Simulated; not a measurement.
# HfC (model cell, started as CsCl type): phonon inputs changed

Which inputs matter for the phonons of HfC (model cell, started as CsCl type), and which break the run?

Method: DFT PBEsol, scalar-relativistic, plane waves, PAW.

The structure was built from a prototype and need not be the compound's stable phase.

### Step 1. Starting point

It takes space group Pm-3m (No. 221, cubic). The conventional cell has a = 2.869 Å, b = 2.869 Å, c = 2.869 Å, α = 90.00°, β = 90.00°, γ = 90.00°. Nearest to Hf lie 8 C at 2.48 Å. C has 8 Hf at 2.48 Å nearest. Farther neighbours are not listed.

### Step 2. Modes at Γ

The cell comes from relaxations at this level that are not shown. The zone centre comes first: it holds the modes that light can see, as far as symmetry allows. No field response is asked, since the mesh shows no gap.

Input file input.yaml:

```yaml
crystal:
  lattice:
    - [2.8687710495, 0.0, 0.0]
    - [0.0, 2.8687710495, 0.0]
    - [0.0, 0.0, 2.8687710495]
  atoms:
    - { symbol: Hf, position: [0.0, 0.0, 0.0] }
    - { symbol: C, position: [0.5, 0.5, 0.5] }
kpoints:
  mp_grid: { grid: [16, 16, 16] }
hamiltonian:
  xc: pbesol
scf:
  occupations: { method: methfessel_paxton, width: 0.2 }
output:
  eigenvalues: true
phonons:
  method: dfpt
```

Started as:

```console
dft run input.yaml --threads 4 --pin off --max-ram 7168MiB --backend cpu --events-out ev --progress --plain --runs-dir out
```

Numbers of over 12 decimals in the logs are rounded to 6 here.

Log:

```text
Engine: dft, aarch64-unknown-linux-gnu
Pseudopotentials: kind: paw
Pseudopotential: Hf, paw, valence charge 26, recommended cutoff 420 eV (normal), Hf.paw
Pseudopotential: C, paw, valence charge 4, recommended cutoff 420 eV (normal), C.paw
Functional definition: PBEsol
  exchange = pbesol_x
  correlation = pbesol_c
Crystal: 2 atoms, lattice volume = 23.610 Å³
Basis set: ecut = 420 eV, 461 PW (Γ), exchange–correlation on 40×40×40 points (8 copies of the dense FFT grid, shifted against one another)
Bands: 19, of which v1, the nominal top of the filled ones, is band 15 counted from 1 (14 counted from 0)
Symmetry: 48 space group operations
k-points: 405 of 4096 (irreducible under 8 space group operations, time reversal used)
Non-local potential: Hf, projectors of the file, l = 0: 3, l = 1: 2, l = 2: 2, l = 3: 3
Non-local potential: C, projectors of the file, l = 0: 2, l = 1: 2, l = 2: 1
PAW form: soft (Blöchl's): semilocal exchange-correlation on the pseudo side does not see the compensation charge
PAW frozen core: Hf, regenerated for the run's functional, and the local potential with it (the file was generated under x = pbe(κ = 0.804, μ = 0.219515), c = pbe(β = 0.066725))
PAW frozen core: C, regenerated for the run's functional, and the local potential with it (the file was generated under x = pbe(κ = 0.804, μ = 0.219515), c = pbe(β = 0.066725))
PAW one-centre angular grid: Hf, 590 points (default); XC on 64 Gauss nodes
PAW one-centre angular grid: C, 110 points (default); XC on 64 Gauss nodes
Initial density: superposition of atomic densities (neutral atoms: chi_scale 0, normalization atom), corrected by the library's trained network
Initial wavefunctions: pseudopotential atomic-orbital guess
Functional: x = pbesol(κ = 0.804, μ = 0.123457), c = pbesol(β = 0.046)
SCF iter   1: F=—  HF=-15844.043880 eV  |F-HF|=—  |Δ(HF+E_count)|=         —  Δρ=1.77e-2  dr2=1.08e-1  ethr=1.77e-3  ⟨swp⟩=4.7  Hψ=30714  notcnv=0
preconditioner: auto → none  [metal: Δε(μ)=0.009 eV  Ē_g=17.856 eV  σ=0.200 eV  W_gap=0.04  n_scr=6 (ndim 8)  ℏωp=40.4 eV  f_vac=0.000  D(μ)=2.31/eV (n_scr^D=26)  sad-step TF]
SCF iter   2: F=—  HF=-15844.035500 eV  |F-HF|=—  |Δ(HF+E_count)|=   8.38e-3  S|Δr|=    0.00e0  Δρ=1.25e-2  dr2=5.81e-2  ethr=3.59e-4  ⟨swp⟩=1.0  Hψ=10935  notcnv=0
SCF iter   3: F=—  HF=-15844.025798 eV  |F-HF|=—  |Δ(HF+E_count)|=   9.70e-3  S|Δr|=    0.00e0  Δρ=2.00e-3  dr2=4.03e-4  ethr=1.94e-4  ⟨swp⟩=2.0  Hψ=9107  notcnv=0
SCF iter   4: F=—  HF=-15844.025810 eV  |F-HF|=—  |Δ(HF+E_count)|=   1.18e-5  S|Δr|=    0.00e0  Δρ=7.11e-4  dr2=1.00e-4  ethr=1.34e-6  ⟨swp⟩=2.0  Hψ=13894  notcnv=0
SCF iter   5: F=—  HF=-15844.025645 eV  |F-HF|=—  |Δ(HF+E_count)|=   1.64e-4  S|Δr|=    0.00e0  Δρ=2.22e-4  dr2=1.17e-5  ethr=3.34e-7  ⟨swp⟩=2.0  Hψ=13595  notcnv=0
SCF iter   6: F=—  HF=-15844.025633 eV  |F-HF|=—  |Δ(HF+E_count)|=   1.26e-5  S|Δr|=    0.00e0  Δρ=3.80e-5  dr2=3.79e-7  ethr=3.90e-8  ⟨swp⟩=2.1  Hψ=13792  notcnv=0
SCF iter   7: F=—  HF=-15844.025634 eV  |F-HF|=—  |Δ(HF+E_count)|=   6.55e-7  S|Δr|=    0.00e0  Δρ=3.53e-6  dr2=3.30e-9  ethr=1.26e-9  ⟨swp⟩=2.0  Hψ=13776  notcnv=0
SCF iter   8: F=—  HF=-15844.025634 eV  |F-HF|=—  |Δ(HF+E_count)|=   1.62e-9  S|Δr|=    0.00e0  Δρ=2.35e-7  dr2=1.60e-11  ethr=1.10e-11  ⟨swp⟩=2.1  Hψ=14015  notcnv=0
SCF iter   9: F=-15844.025634 eV  HF=-15844.025634 eV  |F-HF|=1.82e-12  |Δ(HF+E_count)|=  1.82e-12  S|Δr|=    0.00e0  Δρ=1.13e-8  dr2=2.38e-14  ethr=1.00e-12  ⟨swp⟩=5.5  Hψ=35180  notcnv=0
the search or the solves at the SCF's close seem to have found levels that the self-consistency loop had missed (the run counts 3). By its estimate they hold under 1e-12 electrons; where the run keeps them, the occupations were computed again with them
SCF 1 converged in 9 iterations: F = -15844.025634 eV  dr2 = 2.38e-14
  greatest PAW one-centre occupation: 0.998 electrons in one spin orbital (limit 2), on the Hf atom at site 0 (counted from 0), in its partial waves of l = 3
DFPT response loops at Γ: preconditioner auto → Kerker (q_TF=auto, 2.839 Å⁻¹) (partly filled bands, converged f_vac=0.000); β = 1.00, the filter's whole step (`scf.mixing.beta` (0.50) is not read by the response loops under this deck's `scf.mixing.preconditioner`; to damp them name `kerker` or `kerker_dos`, under which they read `scf.mixing.beta`, and type it under 1.00, their step now; both keys bind the ground state too); Broyden in place of MSR1
SCF converged after 9 iterations
Stability not checked: this state was not tested for a lower state beside it, because cold or Methfessel-Paxton smearing, or corrected tetrahedra, fill the levels in a way that the test cannot read (fill_not_monotonic; see scf.lower_state_search)
Free energy (F): -15844.025634 eV
Harris-Foulkes:  -15844.025634 eV  (|F-HF|=1.82e-12)
Internal energy: -15844.022055 eV  (E = F + TS)
E sigma→0 (E₀):  -15844.024739 eV
Entropy (-TS):   -0.003579 eV (-1.789 meV/atom)
Fermi energy:    21.763722 eV
--- Per-component energies (eV) ---
  E_band       = 153.734293
  E_kinetic    = 513.539758
  E_local      = -4870.381716  (includes V_loc(G=0)·N_el)
  E_nonlocal   = -1211.381818
  E_hartree    = 2318.161010
  E_xc         = -346.666412
  E_vxc        = -327.055576  (∫ρ·V_xc dr)
  E_paw        = -6902.320147  (= ΣΔE_a)
  E_vpaw       = 1412.691634  (= ΣTr[D̂ρ^β])
  E_aug_tail   = 0.000004  (compensation charges beyond the density's cutoff)
  E_ewald      = -5346.244926
  E_core_change = 1.272192  (= ΣΔE_core)
  E_smearing   = -0.003579  (= −TS)
  E_closure    = -0.000000  (closes the sum)
  Σ components = -15844.025634   (vs F -15844.025634, Δ=0.00e0)
--- Band table (eV; the first three rows and the last of 405) ---
  k-point 0: bands = [... 11 lower, 10.4329, 19.7383, 19.7383, 22.9484, 22.9484, 22.9484, 28.1156, 28.1156]
  k-point 1: bands = [... 11 lower, 10.4322, 19.6976, 19.7774, 22.8358, 22.8358, 22.8953, 28.1368, 28.2047]
  k-point 2: bands = [... 11 lower, 10.4303, 19.4535, 19.8913, 22.5330, 22.5330, 22.9583, 28.1979, 28.4493]
  k-point 404: bands = [... 11 lower, 14.7778, 16.0596, 16.0596, 16.0596, 30.8349, 30.8349, 30.8349, 31.2129]
--- Phonons (Γ-DFPT): 2 representative perturbations + reference, on 405 of 4096 k-points (Σ response iterations 6) ---
  k mesh reduced under 8 symmetry operations, with k and −k counted as one. Each operation leaves every solved perturbation unchanged. A smaller set is not used because it would not reduce the number of displacements times k-points to solve
  ASR residual: 7.038e-6 → 0.000e0 eV/Å²; symmetrization residual: 3.077e-7 eV/Å²
  ASR residual per site (eV/Å²): 7.04e-6 6.17e-7
  Γ frequencies (cm⁻¹): 0.00 0.00 0.00 147.40 147.40 147.40
  non-analytic LO–TO correction: not included (Born effective charges unavailable; polar crystals: no LO–TO splitting at Γ)
```

Wall time 13 s (4 threads of Arm Neoverse V2, shared host); peak memory 0.84 GiB; 46 s of CPU time.

Numbers from this step:

```yaml
volume_per_atom: 11.80 Å³
gap_on_the_k_mesh: 0 eV
sum_rule_residual_before_enforcement: 7.04e-6 eV/Å²
point_group: m-3m
highest_optical_mode_at_the_zone_centre_no_lo_to_term: 147.4 cm⁻¹
lowest_optical_zone_centre_mode: 147.4 cm⁻¹
```

Patterns of degenerate modes are one choice out of their space. The modes at Γ (shares of kinetic energy by element, %):

| mode | frequency (cm⁻¹) | symmetry | Hf % | C % |
| --- | --- | --- | --- | --- |
| 1 | 0.0 | acoustic | 94 | 6 |
| 2 | 0.0 | acoustic | 94 | 6 |
| 3 | 0.0 | acoustic | 94 | 6 |
| 4 | 147.4 | T1u | 6 | 94 |
| 5 | 147.4 | T1u | 6 | 94 |
| 6 | 147.4 | T1u | 6 | 94 |

Displacements in mode 6 (147.4 cm⁻¹), the largest set to 1:
```
Hf1  0.00  0.00 -0.07
C2   0.00  0.00  1.00
```

Before it was imposed, the acoustic sum rule was missed by 7.0e-6 eV/Å². Small misses are needed for a sound result but don't prove that mesh and cutoff are converged. The lowest optical mode is real, 147 cm⁻¹.

### Step 3. Phonons on a q mesh

Stability and thermal properties need the whole zone. Linear response on a 4×4×4 q mesh gives force constants as far as a supercell of that size would.

Edit input.yaml of step 2 so:

```diff
@@ -18 +18,8 @@
   method: dfpt
+  qmesh: [4, 4, 4]
+  temperatures: { t_max: 1000, t_step: 50 }
+  qpath:
+    path:
+      - [[0.0, 0.0, 0.0], [0.0, 0.5, 0.0], [0.5, 0.5, 0.0], [0.0, 0.0, 0.0], [0.5, 0.5, 0.5], [0.0, 0.5, 0.0]]
+      - [[0.5, 0.5, 0.5], [0.5, 0.5, 0.0]]
+    npoints: 10
```

Log:

```text
[...]
Crystal: 2 atoms, lattice volume = 23.610 Å³
Basis set: ecut = 420 eV, 461 PW (Γ), exchange–correlation on 40×40×40 points (8 copies of the dense FFT grid, shifted against one another)
Bands: 19, of which v1, the nominal top of the filled ones, is band 15 counted from 1 (14 counted from 0)
Symmetry: 48 space group operations
k-points: 165 of 4096
[...]
SCF iter   1: F=—  HF=-15844.043874 eV  |F-HF|=—  |Δ(HF+E_count)|=         —  Δρ=1.77e-2  dr2=1.08e-1  ethr=1.77e-3  ⟨swp⟩=4.6  Hψ=12539  notcnv=0
[...]
SCF iter   9: F=-15844.025634 eV  HF=-15844.025634 eV  |F-HF|=3.64e-12  |Δ(HF+E_count)|=  1.27e-11  S|Δr|=    0.00e0  Δρ=1.26e-8  dr2=2.99e-14  ethr=1.00e-12  ⟨swp⟩=5.5  Hψ=14316  notcnv=0
[...]
SCF 1 converged in 9 iterations: F = -15844.025634 eV  dr2 = 2.99e-14
[...]
iter 1 solved again at ethr=3.52e-9 eV; its pass at ethr=3.10e-3 eV (dr2=1.06e-6 eV) is discarded
SCF iter   1: F=—  HF=-15844.025633 eV  |F-HF|=—  |Δ(HF+E_count)|=         —  Δρ=1.27e-7  dr2=2.05e-12  ethr=3.52e-9  ⟨swp⟩=3.7  Hψ=23171  notcnv=0
eigensolver tolerance schedule: the retry pair's looser diagonalisation over-reported the residual by 514440.57 of it (diagonalisation noise at 1.40 of the residual, at the tolerance the schedule requests for it); recorded, not acted on — ethr = c·dr2/N_el stays at c = 1.0e-1
[...]
SCF iter   2: F=—  HF=-15844.025634 eV  |F-HF|=—  |Δ(HF+E_count)|=   5.52e-8  S|Δr|=    0.00e0  Δρ=1.42e-7  dr2=2.82e-12  ethr=1.00e-12  ⟨swp⟩=3.3  Hψ=14529  notcnv=0
SCF iter   3: F=-15844.025634 eV  HF=-15844.025634 eV  |F-HF|=1.82e-12  |Δ(HF+E_count)|=  9.09e-12  S|Δr|=    0.00e0  Δρ=5.98e-8  dr2=4.45e-13  ethr=1.00e-12  ⟨swp⟩=3.0  Hψ=7267  notcnv=0
SCF 2 converged in 3 iterations: F = -15844.025634 eV  dr2 = 4.45e-13
phonons: the bands overlap, so this run is a metal and interpolates without the dipole-dipole term. If the crystal is really an insulator or semiconductor, its LO-TO splitting is missing
NSCF: frozen V_eff on 165 k-points
[...]
DFPT response loops at q = (0, 0, 0) (fractional): preconditioner auto → Kerker (q_TF=auto, 2.839 Å⁻¹) (partly filled bands, converged f_vac=0.000); β = 1.00, the filter's whole step (`scf.mixing.beta` (0.50) is not read by the response loops under this deck's `scf.mixing.preconditioner`; to damp them name `kerker` or `kerker_dos`, under which they read `scf.mixing.beta`, and type it under 1.00, their step now; both keys bind the ground state too); Broyden in place of MSR1
[...]
SCF converged after 9 iterations
[...]
Free energy (F): -15844.025634 eV
[...]
Internal energy: -15844.022055 eV  (E = F + TS)
E sigma→0 (E₀):  -15844.024739 eV
Entropy (-TS):   -0.003579 eV (-1.789 meV/atom)
Fermi energy:    21.763722 eV
[...]
--- Band table (eV; the first three rows and the last of 165) ---
  k-point 0: bands = [... 11 lower, 10.4329, 19.7383, 19.7383, 22.9484, 22.9484, 22.9484, 28.1156, 28.1156]
  k-point 1: bands = [... 11 lower, 10.4322, 19.6976, 19.7774, 22.8358, 22.8358, 22.8953, 28.1368, 28.2047]
  k-point 2: bands = [... 11 lower, 10.4303, 19.4535, 19.8913, 22.5330, 22.5330, 22.9583, 28.1979, 28.4493]
  k-point 164: bands = [... 11 lower, 14.7778, 16.0596, 16.0596, 16.0596, 30.8349, 30.8349, 30.8349, 31.2129]
--- Phonons (Γ-DFPT): 2 representative perturbations + reference (Σ response iterations 6) ---
  ASR residual: 6.375e-6 → 0.000e0 eV/Å²; symmetrization residual: 4.446e-7 eV/Å²
  ASR residual per site (eV/Å²): 6.38e-6 1.32e-6
  Γ frequencies (cm⁻¹): 0.00 0.00 0.00 147.40 147.40 147.40
--- Phonons (arbitrary-q DFPT): 10 irreducible q on the 4×4×4 mesh ---
  q = [0.0000, 0.0000, 0.0000] (star 1, of the zone-centre solve; hermiticity 9.89e-7, symmetrization 3.65e-11): -0.00 0.00 0.00 147.40 147.40 147.40
  q = [0.0000, 0.0000, 0.2500] (star 6, 4 solved perturbations in 4032 linear systems a pass and spin channel, the states on 1296 of 4096 k-point pairs; hermiticity 7.65e-8, symmetrization 2.07e-12): -108.11 -108.11 97.10 157.51 157.51 376.42
[...]
q = [0.0000, 0.2500, -0.5000] (star 12, 6 solved perturbations on 1296 of 4096 k-point pairs; hermiticity 7.28e-8, symmetrization 9.32e-9): -221.28 -131.83 80.68 185.86 341.01 460.67
[...]
sum rule: each row above includes the acoustic sum rule's correction from the zone centre's row sums; it moved no ω² by more than (0.17 cm⁻¹)²
  mesh force constants: q→R imaginary residual 3.86e-19; ASR residual 6.375e-6 → 0.000e0 eV/Å²; symmetrization residual 9.770e-15 eV/Å²
  interpolated dispersion: 62 rows × 6 modes
  density of states and harmonic sums: on the 24×24×24 q-mesh, interpolated from the force constants of a 4×4×4 supercell (no non-analytic term)
  largest difference from the sums on the solved wave vectors: F 1.46e-1 eV, S 2.00e-4 and C_V 5.52e-5 eV/K
  zero-point energy: 0.065481 eV/cell   skipped modes (ω ≤ 0): 724, of them read as no rigid motion or as one in doubt: 721 (1.612e0 modes/cell left out, lowest -356.30 cm⁻¹)   left out of the sums: 2.69e-1 of the cell's modes: C_V's classical limit lies that fraction below 3 k_B per atom; for a crystal, a wire or a layer, F and S can be off by more, and a phonons.interpolated_qmesh denser along its periods is the remedy for the sampling
```

Wall time 6.9 min (4 threads); peak memory 3 GiB; 26 min of CPU time.

Numbers from this step:

| Quantity | Value |
| --- | --- |
| sum-rule residual before enforcement | 6.38e-6 eV/Å² |
| lowest frequency on the path | -356.3 cm⁻¹ |
| highest frequency on the path or at a solved wavevector | 471.9 cm⁻¹ |
| lowest mode on the q mesh (acoustic modes at Γ apart) | -356.3 cm⁻¹ |

Frequencies (cm⁻¹) solved at each irreducible wavevector; negative means imaginary. Frequencies by wavevector, by row:

| q in reciprocal lattice units | star | mode 1 | mode 2 | mode 3 | mode 4 | mode 5 | mode 6 |
| --- | --- | --- | --- | --- | --- | --- | --- |
| 0 0 0 | 1 | 0 | 0 | 0 | 147.4 | 147.4 | 147.4 |
| 0 0 0.25 | 6 | -108.1 | -108.1 | 97.1 | 157.5 | 157.5 | 376.4 |
| 0 0 -0.5 | 3 | -153.8 | -153.8 | 136.8 | 136.8 | 141.7 | 470.6 |
| 0 0.25 0.25 | 12 | -179.3 | 53.9 | 100.4 | 119.6 | 342.9 | 343.2 |
| 0 0.25 -0.5 | 12 | -221.3 | -131.8 | 80.7 | 185.9 | 341 | 460.7 |
| 0 -0.5 -0.5 | 3 | -356.3 | -161.5 | 196.4 | 196.4 | 407.1 | 407.1 |
| 0.25 0.25 0.25 | 8 | 57.2 | 57.2 | 61.3 | 227.9 | 330.2 | 330.2 |
| 0.25 0.25 -0.5 | 12 | 72.7 | 77.2 | 136.5 | 195.9 | 348.8 | 441.9 |
| 0.25 -0.5 -0.5 | 6 | 60.2 | 70.3 | 179 | 179 | 402.4 | 402.4 |
| -0.5 -0.5 -0.5 | 1 | 153 | 153 | 153 | 376.4 | 376.4 | 376.4 |

Symmetry leaves 10 wavevectors to solve. The lowest mode among them, the acoustic zeros apart, lies at q = (0, -0.5, -0.5) and is imaginary, 356.3i cm⁻¹, so the energy falls along it.

### Step 4. Test: looser force threshold

The change under test: looser force threshold. Small displacements give small forces, which a loose threshold can swamp. Against the base run the input also has finite displacements, to which this key belongs, in place of linear response, in the unit cell and a cap on SCF iterations.

input.yaml, the sections that differ from step 3:

```yaml
scf:
  occupations: { method: methfessel_paxton, width: 0.2 }
  max_iter: 90
phonons:
  method: fd
  supercell: [1, 1, 1]
  dr2_threshold: 0.0001
  amplitude: 0.002
# crystal, kpoints, hamiltonian, output: as in step 3
```

Log:

```text
Warning: phonons.dr2_threshold = 1e-4 eV is looser than this run's default, which is 1e-7 eV or tighter. The error in the forces grows as the threshold's square root, so leave the key out unless less accurate forces are enough
[...]
Crystal: 2 atoms, lattice volume = 23.610 Å³
Basis set: ecut = 420 eV, 461 PW (Γ), exchange–correlation on 40×40×40 points (8 copies of the dense FFT grid, shifted against one another)
Bands: 19, of which v1, the nominal top of the filled ones, is band 15 counted from 1 (14 counted from 0)
Symmetry: 48 space group operations
k-points: 165 of 4096
[...]
SCF iter   1: F=—  HF=-15844.043852 eV  |F-HF|=—  |Δ(HF+E_count)|=         —  Δρ=1.77e-2  dr2=1.08e-1  ethr=1.77e-3  ⟨swp⟩=4.6  Hψ=12539  notcnv=0
[...]
SCF iter   6: F=-15844.025633 eV  HF=-15844.025634 eV  |F-HF|=8.31e-7  |Δ(HF+E_count)|=   1.25e-5  S|Δr|=    0.00e0  Δρ=4.14e-5  dr2=4.50e-7  ethr=4.30e-8  ⟨swp⟩=8.5  Hψ=19014  notcnv=0
SCF 1 converged in 6 iterations: F = -15844.025633 eV  dr2 = 4.50e-7
[...]
Symmetry: 8 space group operations
k-points: 405 of 4096 (time reversal used)
[...]
SCF iter   3: F=-15844.025632 eV  HF=-15844.025632 eV  |F-HF|=8.19e-8  |Δ(HF+E_count)|=   2.45e-7  S|Δr|=    0.00e0  Δρ=3.11e-5  dr2=5.39e-8  ethr=2.20e-9  ⟨swp⟩=4.8  Hψ=31188  notcnv=0
SCF 2 converged in 3 iterations: F = -15844.025632 eV  dr2 = 5.39e-8
[...]
SCF iter   2: F=-15844.025632 eV  HF=-15844.025632 eV  |F-HF|=2.24e-7  |Δ(HF+E_count)|=   2.04e-5  S|Δr|=    0.00e0  Δρ=8.11e-5  dr2=7.49e-7  ethr=4.10e-8  ⟨swp⟩=4.2  Hψ=36199  notcnv=0
SCF 3 converged in 2 iterations: F = -15844.025632 eV  dr2 = 7.49e-7
WARN: the harmonic batch's force constants are those of the typed 0.002 Å and are not confirmed by those of another step (scf.occupations.method, Limitations): at a shorter step the SCFs' stop would leave too much of the work: a tighter phonons.dr2_threshold lets one be taken
SCF converged after 6 iterations
[...]
Free energy (F): -15844.025633 eV
[...]
Internal energy: -15844.022052 eV  (E = F + TS)
E sigma→0 (E₀):  -15844.024738 eV
Entropy (-TS):   -0.003581 eV (-1.790 meV/atom)
Fermi energy:    21.763613 eV
[...]
--- Band table (eV; the first three rows and the last of 165) ---
  k-point 0: bands = [... 11 lower, 10.4309, 19.7381, 19.7381, 22.9485, 22.9485, 22.9485, 28.1152, 28.1152]
  k-point 1: bands = [... 11 lower, 10.4302, 19.6974, 19.7772, 22.8359, 22.8359, 22.8954, 28.1364, 28.2043]
  k-point 2: bands = [... 11 lower, 10.4282, 19.4534, 19.8910, 22.5330, 22.5330, 22.9583, 28.1975, 28.4490]
  k-point 164: bands = [... 11 lower, 14.7778, 16.0596, 16.0596, 16.0596, 30.8347, 30.8347, 30.8347, 31.2124]
--- Phonons: 2 displaced members + reference (amplitude 0.002 Å, Σ member SCF iterations 5) ---
  symmetry images taken by strict's conditions (phonons.symmetry_images: auto; settled by no image being taken that strict refuses)
  ASR residual: 2.339e-1 → 0.000e0 eV/Å²; symmetrization residual: 2.242e-2 eV/Å²
  largest component of a force at the reference: 7.4e-30 eV/Å
  ASR residual per site (eV/Å²): 1.75e-2 2.34e-1
  Γ frequencies (cm⁻¹): 0.00 0.00 0.00 144.64 144.64 144.64
[...]
zero-point energy: 0.032390 eV/cell   skipped modes (ω ≤ 0): 3   left out of the sums: 5.40e-5 of the cell's modes: C_V's classical limit lies that fraction below 3 k_B per atom; for a crystal, a wire or a layer, F and S can be off by more, and a phonons.interpolated_qmesh denser along its periods is the remedy for the sampling
```

The job ended after 6.7 s (4 threads; peak memory 0.51 GiB).

The run finished. A setting was moved off its sound value on purpose, so it serves as a test and not as the result.

The fault put into the input: a force threshold too loose for the displacement.

[end of part 1 of 2]

[Logs are printed without paths, hosts, clocks, repeated set-up lines and the standing remarks that a program may print on its own settings, such as how far it seeks lower states.]

[Hosts, paths, dates, database ids (printed as entryN), source tags and the programs' standing remarks are cut or masked in the printed files.]
